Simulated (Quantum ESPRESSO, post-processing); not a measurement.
# 2H-WTe2, 1 layer, rectangular cell, stepped through strain along the first axis, part 7 of 7

Wanted: a table for 2H-WTe2, 1 layer, rectangular cell against strain along the first axis, and what can be fitted to it.

Quantum ESPRESSO 7.5; plane-wave DFT, PBE, GBRV ultrasoft pseudopotentials.

So far. Step 9 (Relaxation with pw.x, 3 %): The relaxation lowers the energy by 3 meV an atom.

## Step 11: Relaxing the ions, 4 %

The input, m8.relax.in:

```
&control
  prefix = 'm8.relax'
  outdir = './out'
  pseudo_dir = './pseudo'
  nstep = 40
  forc_conv_thr = 0.0003
  calculation = 'relax'
  tstress = .true.
/
&system
  ibrav = 0
  nat = 6
  ntyp = 2
  ecutwfc = 50
  ecutrho = 250
  occupations = 'smearing'
  smearing = 'fd'
  degauss = 0.002
/
&electrons
  conv_thr = 1e-09
  mixing_beta = 0.4
  electron_maxstep = 120
  mixing_mode = 'plain'
/
&ions
/
ATOMIC_SPECIES
  Te  127.6000  te_pbe_v1.uspp.F.UPF
  W   183.8400  w_pbe_v1.2.uspp.F.UPF
CELL_PARAMETERS angstrom
  3.70989596848000 0.00000000000000 0.00000000000000
  0.00000000000000 6.17897495900000 0.00000000000000
  0.00000000000000 0.00000000000000 18.98363184400000
ATOMIC_POSITIONS crystal
  Te  0.999999999900 0.333329881800 0.404193827800
  Te  0.500000000000 0.833330105400 0.404193810000
  W   0.000000000000 0.000006632200 0.500000000000
  W   0.500000000000 0.500006726600 0.500000000000
  Te  0.999999999900 0.333329881800 0.595806172200
  Te  0.500000000000 0.833330105400 0.595806190000
K_POINTS automatic
  8 6 1 0 0 0
```

The run is started by

```
> OMP_NUM_THREADS=1 mpirun -n 4 pw.x -nk 2 -in m8.relax.in > m8.relax.out
```

The log of the run:

```text
[banner, memory and clock lines left out]
Program PWSCF v.7.5 starts
[...]
Message from routine setup:
[...]
number of electrons       =        52.00
     number of Kohn-Sham states=           31
     kinetic-energy cutoff     =      50.0000  Ry
     charge density cutoff     =     250.0000  Ry
[...]
number of k points=    20  Fermi-Dirac smearing, width (Ry)=  0.0020
[...]
Dense  grid:   196045 G-vectors     FFT dimensions: (  36,  60, 192)
[...]
negative rho (up, down):  1.299E-01 0.000E+00
     Starting wfcs are   42 randomized atomic wfcs
[...]
negative rho (up, down):  1.333E-01 0.000E+00
[...]
estimated scf accuracy    <       0.22263008 Ry
[...]
negative rho (up, down):  1.338E-01 0.000E+00
[...]
estimated scf accuracy    <       0.32141825 Ry
[...]
negative rho (up, down):  1.369E-01 0.000E+00
[...]
estimated scf accuracy    <       0.01340144 Ry
[...]
negative rho (up, down):  1.373E-01 0.000E+00
[...]
estimated scf accuracy    <       0.02126397 Ry
[...]
negative rho (up, down):  1.378E-01 0.000E+00
[...]
estimated scf accuracy    <       0.00301492 Ry
[...]
negative rho (up, down):  1.383E-01 0.000E+00
[...]
estimated scf accuracy    <       0.00676919 Ry
[...]
negative rho (up, down):  1.383E-01 0.000E+00
[...]
estimated scf accuracy    <       0.00060106 Ry
[...]
negative rho (up, down):  1.382E-01 0.000E+00
[...]
estimated scf accuracy    <       0.00002273 Ry
[...]
negative rho (up, down):  1.382E-01 0.000E+00
[...]
estimated scf accuracy    <       0.00007141 Ry
[...]
negative rho (up, down):  1.380E-01 0.000E+00
[...]
estimated scf accuracy    <       0.00003711 Ry
[...]
negative rho (up, down):  1.380E-01 0.000E+00
[...]
estimated scf accuracy    <       0.00000010 Ry
[...]
negative rho (up, down):  1.380E-01 0.000E+00
[...]
estimated scf accuracy    <       0.00000007 Ry
[...]
negative rho (up, down):  1.380E-01 0.000E+00
[...]
estimated scf accuracy    <       0.00000009 Ry
[...]
negative rho (up, down):  1.380E-01 0.000E+00
[...]
estimated scf accuracy    <          3.8E-09 Ry
[...]
negative rho (up, down):  1.380E-01 0.000E+00
[...]
estimated scf accuracy    <          8.6E-09 Ry
[...]
negative rho (up, down):  1.380E-01 0.000E+00
[...]
the Fermi energy is     0.9890 ev
!    total energy              =    -424.28631963 Ry
     estimated scf accuracy    <          9.9E-10 Ry
     smearing contrib. (-TS)   =      -0.00000000 Ry
     internal energy E=F+TS    =    -424.28631963 Ry
[...]
one-electron contribution =   -1493.80994050 Ry
     hartree contribution      =     747.79186217 Ry
     xc contribution           =    -140.08639568 Ry
     ewald contribution        =     461.81815437 Ry
     convergence has been achieved in  16 iterations
     negative rho (up, down):  1.380E-01 0.000E+00
[...]
Total force =     0.033889     Total SCF correction =     0.000057
[...]
negative rho (up, down):  1.380E-01 0.000E+00
[...]
negative rho (up, down):  1.382E-01 0.000E+00
[...]
negative rho (up, down):  1.382E-01 0.000E+00
[...]
estimated scf accuracy    <       0.00006261 Ry
[...]
negative rho (up, down):  1.382E-01 0.000E+00
[...]
estimated scf accuracy    <       0.00009933 Ry
[...]
negative rho (up, down):  1.382E-01 0.000E+00
[...]
estimated scf accuracy    <       0.00000321 Ry
[...]
negative rho (up, down):  1.382E-01 0.000E+00
[...]
estimated scf accuracy    <       0.00000303 Ry
[...]
negative rho (up, down):  1.382E-01 0.000E+00
[...]
estimated scf accuracy    <       0.00000167 Ry
[...]
negative rho (up, down):  1.382E-01 0.000E+00
[...]
estimated scf accuracy    <       0.00000012 Ry
[...]
negative rho (up, down):  1.382E-01 0.000E+00
[...]
estimated scf accuracy    <       0.00000002 Ry
[...]
negative rho (up, down):  1.382E-01 0.000E+00
[...]
the Fermi energy is     0.9713 ev
!    total energy              =    -424.28730043 Ry
     estimated scf accuracy    <          4.8E-10 Ry
     smearing contrib. (-TS)   =      -0.00000000 Ry
     internal energy E=F+TS    =    -424.28730043 Ry
[...]
one-electron contribution =   -1496.75127109 Ry
     hartree contribution      =     749.25490485 Ry
     xc contribution           =    -140.10687511 Ry
     ewald contribution        =     463.31594091 Ry
     convergence has been achieved in   8 iterations
     negative rho (up, down):  1.382E-01 0.000E+00
[...]
Total force =     0.024019     Total SCF correction =     0.000046
[...]
negative rho (up, down):  1.382E-01 0.000E+00
[...]
negative rho (up, down):  1.381E-01 0.000E+00
[...]
negative rho (up, down):  1.381E-01 0.000E+00
[...]
estimated scf accuracy    <       0.00007241 Ry
[...]
negative rho (up, down):  1.381E-01 0.000E+00
[...]
estimated scf accuracy    <       0.00010809 Ry
[...]
negative rho (up, down):  1.381E-01 0.000E+00
[...]
estimated scf accuracy    <       0.00000379 Ry
[...]
negative rho (up, down):  1.381E-01 0.000E+00
[...]
estimated scf accuracy    <       0.00000315 Ry
[...]
negative rho (up, down):  1.381E-01 0.000E+00
[...]
estimated scf accuracy    <       0.00000016 Ry
[...]
negative rho (up, down):  1.381E-01 0.000E+00
[...]
estimated scf accuracy    <       0.00000044 Ry
[...]
negative rho (up, down):  1.381E-01 0.000E+00
[...]
estimated scf accuracy    <       0.00000001 Ry
[...]
negative rho (up, down):  1.381E-01 0.000E+00
[...]
estimated scf accuracy    <          9.8E-09 Ry
[...]
negative rho (up, down):  1.381E-01 0.000E+00
[...]
estimated scf accuracy    <          1.8E-09 Ry
[...]
negative rho (up, down):  1.381E-01 0.000E+00
[...]
the Fermi energy is     0.9511 ev
!    total energy              =    -424.28797937 Ry
     estimated scf accuracy    <          8.3E-11 Ry
     smearing contrib. (-TS)   =      -0.00000000 Ry
     internal energy E=F+TS    =    -424.28797937 Ry
[...]
one-electron contribution =   -1500.04380991 Ry
     hartree contribution      =     750.89140310 Ry
     xc contribution           =    -140.13011890 Ry
     ewald contribution        =     464.99454634 Ry
     convergence has been achieved in  10 iterations
     negative rho (up, down):  1.381E-01 0.000E+00
[...]
Total force =     0.013434     Total SCF correction =     0.000014
[...]
negative rho (up, down):  1.381E-01 0.000E+00
[...]
negative rho (up, down):  1.377E-01 0.000E+00
[...]
negative rho (up, down):  1.377E-01 0.000E+00
[...]
estimated scf accuracy    <       0.00008728 Ry
[...]
negative rho (up, down):  1.377E-01 0.000E+00
[...]
estimated scf accuracy    <       0.00003359 Ry
[...]
negative rho (up, down):  1.377E-01 0.000E+00
[...]
estimated scf accuracy    <       0.00001779 Ry
[...]
negative rho (up, down):  1.377E-01 0.000E+00
[...]
estimated scf accuracy    <       0.00000158 Ry
[...]
negative rho (up, down):  1.377E-01 0.000E+00
[...]
estimated scf accuracy    <       0.00000288 Ry
[...]
negative rho (up, down):  1.377E-01 0.000E+00
[...]
estimated scf accuracy    <       0.00000089 Ry
[...]
negative rho (up, down):  1.377E-01 0.000E+00
[...]
estimated scf accuracy    <       0.00000030 Ry
[...]
negative rho (up, down):  1.377E-01 0.000E+00
[...]
estimated scf accuracy    <       0.00000013 Ry
[...]
negative rho (up, down):  1.377E-01 0.000E+00
[...]
estimated scf accuracy    <       0.00000002 Ry
[...]
negative rho (up, down):  1.377E-01 0.000E+00
[...]
estimated scf accuracy    <          1.9E-09 Ry
[...]
negative rho (up, down):  1.377E-01 0.000E+00
[...]
estimated scf accuracy    <          8.2E-10 Ry
[...]
negative rho (up, down):  1.377E-01 0.000E+00
[...]
the Fermi energy is     0.9240 ev
!    total energy              =    -424.28828409 Ry
     estimated scf accuracy    <          5.3E-12 Ry
     smearing contrib. (-TS)   =      -0.00000000 Ry
     internal energy E=F+TS    =    -424.28828409 Ry
[...]
one-electron contribution =   -1504.38161817 Ry
     hartree contribution      =     753.04753534 Ry
     xc contribution           =    -140.16128179 Ry
     ewald contribution        =     467.20708053 Ry
     convergence has been achieved in  12 iterations
     negative rho (up, down):  1.377E-01 0.000E+00
[...]
Total force =     0.002560     Total SCF correction =     0.000003
[...]
negative rho (up, down):  1.377E-01 0.000E+00
[...]
negative rho (up, down):  1.378E-01 0.000E+00
[...]
negative rho (up, down):  1.378E-01 0.000E+00
[...]
estimated scf accuracy    <       0.00000013 Ry
[...]
negative rho (up, down):  1.378E-01 0.000E+00
[...]
estimated scf accuracy    <       0.00000005 Ry
[...]
negative rho (up, down):  1.378E-01 0.000E+00
[...]
estimated scf accuracy    <       0.00000004 Ry
[...]
negative rho (up, down):  1.378E-01 0.000E+00
[...]
estimated scf accuracy    <       0.00000002 Ry
[...]
negative rho (up, down):  1.378E-01 0.000E+00
[...]
estimated scf accuracy    <          7.5E-10 Ry
[...]
negative rho (up, down):  1.378E-01 0.000E+00
[...]
estimated scf accuracy    <          1.1E-09 Ry
[...]
negative rho (up, down):  1.378E-01 0.000E+00
[...]
the Fermi energy is     0.9241 ev
!    total energy              =    -424.28828907 Ry
     estimated scf accuracy    <          2.9E-11 Ry
     smearing contrib. (-TS)   =      -0.00000000 Ry
     internal energy E=F+TS    =    -424.28828907 Ry
[...]
one-electron contribution =   -1504.42495763 Ry
     hartree contribution      =     753.06913381 Ry
     xc contribution           =    -140.16166828 Ry
     ewald contribution        =     467.22920303 Ry
     convergence has been achieved in   7 iterations
     negative rho (up, down):  1.378E-01 0.000E+00
[...]
Total force =     0.001478     Total SCF correction =     0.000009
[...]
negative rho (up, down):  1.378E-01 0.000E+00
[...]
negative rho (up, down):  1.379E-01 0.000E+00
[...]
negative rho (up, down):  1.379E-01 0.000E+00
[...]
estimated scf accuracy    <       0.00000029 Ry
[...]
negative rho (up, down):  1.379E-01 0.000E+00
[...]
estimated scf accuracy    <       0.00000026 Ry
[...]
negative rho (up, down):  1.379E-01 0.000E+00
[...]
estimated scf accuracy    <       0.00000005 Ry
[...]
negative rho (up, down):  1.379E-01 0.000E+00
[...]
estimated scf accuracy    <       0.00000007 Ry
[...]
negative rho (up, down):  1.379E-01 0.000E+00
[...]
estimated scf accuracy    <          5.4E-09 Ry
[...]
negative rho (up, down):  1.379E-01 0.000E+00
[...]
estimated scf accuracy    <          1.2E-09 Ry
[...]
negative rho (up, down):  1.379E-01 0.000E+00
[...]
estimated scf accuracy    <          1.3E-10 Ry
[...]
negative rho (up, down):  1.379E-01 0.000E+00
[...]
estimated scf accuracy    <          2.8E-11 Ry
[...]
negative rho (up, down):  1.379E-01 0.000E+00
[...]
the Fermi energy is     0.9231 ev
!    total energy              =    -424.28829160 Ry
     estimated scf accuracy    <          8.0E-13 Ry
     smearing contrib. (-TS)   =      -0.00000000 Ry
     internal energy E=F+TS    =    -424.28829160 Ry
[...]
one-electron contribution =   -1504.58070013 Ry
     hartree contribution      =     753.14653106 Ry
     xc contribution           =    -140.16288578 Ry
     ewald contribution        =     467.30876325 Ry
     convergence has been achieved in   9 iterations
     negative rho (up, down):  1.379E-01 0.000E+00
[...]
Total force =     0.000167     Total SCF correction =     0.000002
[...]
negative rho (up, down):  1.379E-01 0.000E+00
[...]
```

Run time: 4.1 min. Hardware: 4 MPI ranks of Intel Xeon 6975P-C (Granite Rapids), shared host; peak memory 1.9 GiB; 17 min of CPU time.

Step by step:

| step | energy less that of the first step (eV) | largest force (eV/Å) |
| --- | --- | --- |
| 1 | 0.0000 | 0.3957 |
| 2 | -0.0133 | 0.2879 |
| 3 | -0.0226 | 0.1668 |
| 4 | -0.0267 | 0.0366 |
| 5 | -0.0268 | 0.0204 |
| 6 | -0.0268 | 0.0023 |

The atoms that moved most (Å):

| atom | dx | dy | dz | length |
| --- | --- | --- | --- | --- |
| Te5 | 0.000 | 0.007 | -0.028 | 0.029 |
| Te1 | 0.000 | 0.007 | 0.028 | 0.029 |
| Te2 | 0.000 | 0.007 | 0.028 | 0.029 |
| Te6 | 0.000 | 0.007 | -0.028 | 0.029 |
| W3 | 0.000 | -0.014 | 0.000 | 0.014 |
| W4 | 0.000 | -0.014 | 0.000 | 0.014 |

Final coordinates:

```xyz
6
Lattice="3.7099 0.0000 0.0000 0.0000 6.1790 0.0000 0.0000 0.0000 18.9836" Properties=species:S:1:pos:R:3
Te    3.7099    2.0665    7.7012
Te    1.8549    5.1560    7.7012
W     0.0000   -0.0137    9.4918
W     1.8549    3.0758    9.4918
Te    3.7099    2.0665   11.2824
Te    1.8549    5.1560   11.2824
```

The relaxation lowers the energy by 4 meV an atom.

Read from the output:

```
free energy  : -5772.7363 eV
Fermi energy : 0.9231 eV
```

## Step 12: Ground state, 4 %

The input, m8.scf.in:

```
&control
  prefix = 'm8.scf'
  outdir = './out'
  pseudo_dir = './pseudo'
  calculation = 'scf'
  tprnfor = .true.
/
&system
  ibrav = 0
  nat = 6
  ntyp = 2
  ecutwfc = 40
  ecutrho = 200
  occupations = 'smearing'
  smearing = 'fd'
  degauss = 0.002
  nbnd = 30
/
&electrons
  conv_thr = 1e-09
  mixing_beta = 0.4
  electron_maxstep = 120
  mixing_mode = 'plain'
/
ATOMIC_SPECIES
  Te  127.6000  te_pbe_v1.uspp.F.UPF
  W   183.8400  w_pbe_v1.2.uspp.F.UPF
CELL_PARAMETERS angstrom
  3.70989596848000 0.00000000000000 0.00000000000000
  0.00000000000000 6.17897495900000 0.00000000000000
  0.00000000000000 0.00000000000000 18.98363184400000
ATOMIC_POSITIONS crystal
  Te  0.999999999900 0.334444355100 0.405676766100
  Te  0.500000000000 0.834444154300 0.405676625100
  W   0.000000000000 -0.002222122900 0.500000000000
  W   0.500000000000 0.497778437200 0.500000000000
  Te  0.999999999900 0.334444355100 0.594323233900
  Te  0.500000000000 0.834444154300 0.594323374900
K_POINTS automatic
  8 6 1 0 0 0
```

The run is started by

```
> OMP_NUM_THREADS=1 mpirun -n 4 pw.x -nk 2 -in m8.scf.in > m8.scf.out
```

The log of the run:

```text
[banner, memory and clock lines left out]
Program PWSCF v.7.5 starts
[...]
Message from routine setup:
[...]
number of electrons       =        52.00
     number of Kohn-Sham states=           30
     kinetic-energy cutoff     =      40.0000  Ry
     charge density cutoff     =     200.0000  Ry
[...]
number of k points=    20  Fermi-Dirac smearing, width (Ry)=  0.0020
[...]
Dense  grid:   140367 G-vectors     FFT dimensions: (  32,  54, 162)
[...]
negative rho (up, down):  1.347E-01 0.000E+00
     Starting wfcs are   42 randomized atomic wfcs
[...]
negative rho (up, down):  1.373E-01 0.000E+00
[...]
estimated scf accuracy    <       0.21873222 Ry
[...]
negative rho (up, down):  1.376E-01 0.000E+00
[...]
estimated scf accuracy    <       0.28467324 Ry
[...]
negative rho (up, down):  1.401E-01 0.000E+00
[...]
estimated scf accuracy    <       0.01394198 Ry
[...]
negative rho (up, down):  1.403E-01 0.000E+00
[...]
estimated scf accuracy    <       0.03899799 Ry
[...]
negative rho (up, down):  1.410E-01 0.000E+00
[...]
estimated scf accuracy    <       0.00635490 Ry
[...]
negative rho (up, down):  1.410E-01 0.000E+00
[...]
estimated scf accuracy    <       0.00173635 Ry
[...]
negative rho (up, down):  1.411E-01 0.000E+00
[...]
estimated scf accuracy    <       0.00134425 Ry
[...]
negative rho (up, down):  1.411E-01 0.000E+00
[...]
estimated scf accuracy    <       0.00042164 Ry
[...]
negative rho (up, down):  1.410E-01 0.000E+00
[...]
estimated scf accuracy    <       0.00006819 Ry
[...]
negative rho (up, down):  1.410E-01 0.000E+00
[...]
estimated scf accuracy    <       0.00003418 Ry
[...]
negative rho (up, down):  1.410E-01 0.000E+00
[...]
estimated scf accuracy    <       0.00000136 Ry
[...]
negative rho (up, down):  1.410E-01 0.000E+00
[...]
estimated scf accuracy    <       0.00000246 Ry
[...]
negative rho (up, down):  1.409E-01 0.000E+00
[...]
estimated scf accuracy    <       0.00000277 Ry
[...]
negative rho (up, down):  1.409E-01 0.000E+00
[...]
estimated scf accuracy    <       0.00000029 Ry
[...]
negative rho (up, down):  1.409E-01 0.000E+00
[...]
estimated scf accuracy    <       0.00000039 Ry
[...]
negative rho (up, down):  1.409E-01 0.000E+00
[...]
estimated scf accuracy    <       0.00000003 Ry
[...]
negative rho (up, down):  1.409E-01 0.000E+00
[...]
estimated scf accuracy    <       0.00000005 Ry
[...]
negative rho (up, down):  1.409E-01 0.000E+00
[...]
estimated scf accuracy    <          9.5E-09 Ry
[...]
negative rho (up, down):  1.409E-01 0.000E+00
[...]
the Fermi energy is     0.9226 ev
!    total energy              =    -424.27786981 Ry
     estimated scf accuracy    <          4.0E-10 Ry
     smearing contrib. (-TS)   =      -0.00000000 Ry
     internal energy E=F+TS    =    -424.27786981 Ry
[...]
one-electron contribution =   -1504.54755369 Ry
     hartree contribution      =     753.12524092 Ry
     xc contribution           =    -140.16432028 Ry
     ewald contribution        =     467.30876325 Ry
     convergence has been achieved in  19 iterations
     negative rho (up, down):  1.409E-01 0.000E+00
[...]
Total force =     0.000157     Total SCF correction =     0.000037
[...]
```

Wall time 48 s (4 MPI ranks); peak memory 1.3 GiB.

Read from the output:

| Item | Value |
| --- | --- |
| free energy | -5772.5945 eV |
| Fermi energy | 0.9226 eV |
| valence top, on the run's zero | 0.4801 eV |
| conduction bottom, on the run's zero | 1.365 eV |
| gap by band count | 0.8848 eV |

## Step 13: The series side by side

The series in one table, energies over the lowest:

| strain along the first axis | energy (eV) | gap along the path (eV) | upper vacuum level over the valence top of the mesh (eV) | lower vacuum level over that top (eV) |
| --- | --- | --- | --- | --- |
| -4 % | 0.1155 | 1.109 | 4.61 | 4.61 |
| -3 % | 0.0641 | 1.146 | 4.645 | 4.645 |
| -2 % | 0.0286 | 1.152 | 4.66 | 4.66 |
| -1 % | 0.0077 | 1.097 | 4.674 | 4.674 |
| 0 % | 0.0000 | 1.043 | 4.688 | 4.688 |
| 1 % | 0.0045 | 0.9921 | 4.702 | 4.702 |
| 2 % | 0.0201 | 0.9428 | 4.716 | 4.716 |
| 3 % | 0.0459 | 0.8965 | 4.73 | 4.73 |
| 4 % | 0.0811 | 0.8535 | 4.745 | 4.745 |

## Step 14: The arithmetic

A parabola through the energies within ±2 % has E = 60.89 eV × ε² -0.202 eV × ε; for the curvature, over A = 22.042 Å² this is 60.89 × 2/22.042 × 16.02 = 89 N/m.

## Step 15: Summary of results

* in-plane stiffness along the strain: 89 N/m
* gap along the path, at -4 % and at 4 %: 1.11, 0.85 eV
* upper vacuum level over the valence top of the mesh, at -4 % and at 4 %: 4.61, 4.74 eV
* lower vacuum level over that top, at -4 % and at 4 %: 4.61, 4.74 eV

In words: The series holds 9 members; in-plane stiffness along the strain: 89 N/m (PBE, GBRV ultrasoft). The energy is lowest near zero strain. From -4 % to 4 % the gap along the path goes from 1.11 to 0.85 eV by way of 1.15 at -2 %. From -4 % to 4 % the upper vacuum level over the valence top of the mesh rises from 4.61 to 4.74 eV. From -4 % to 4 % the lower vacuum level over that top rises from 4.61 to 4.74 eV. Semilocal gaps are too small; the 1×1 cell can't ripple over many cells under compression as a free sheet would. No spin-orbit coupling.

[Logs are printed without paths, hosts, clocks, repeated set-up lines and the standing remarks that a program may print on its own settings, such as how far it seeks lower states.]

[Hosts, paths, dates, database ids (printed as entryN), source tags and the programs' standing remarks are cut or masked in the printed files.]

[Maps of the electrostatic potential energy from the unnamed code leave out the sawtooth potential of an applied field or a dipole correction, so their vacuum need not be flat; planar profiles and work functions include it.]
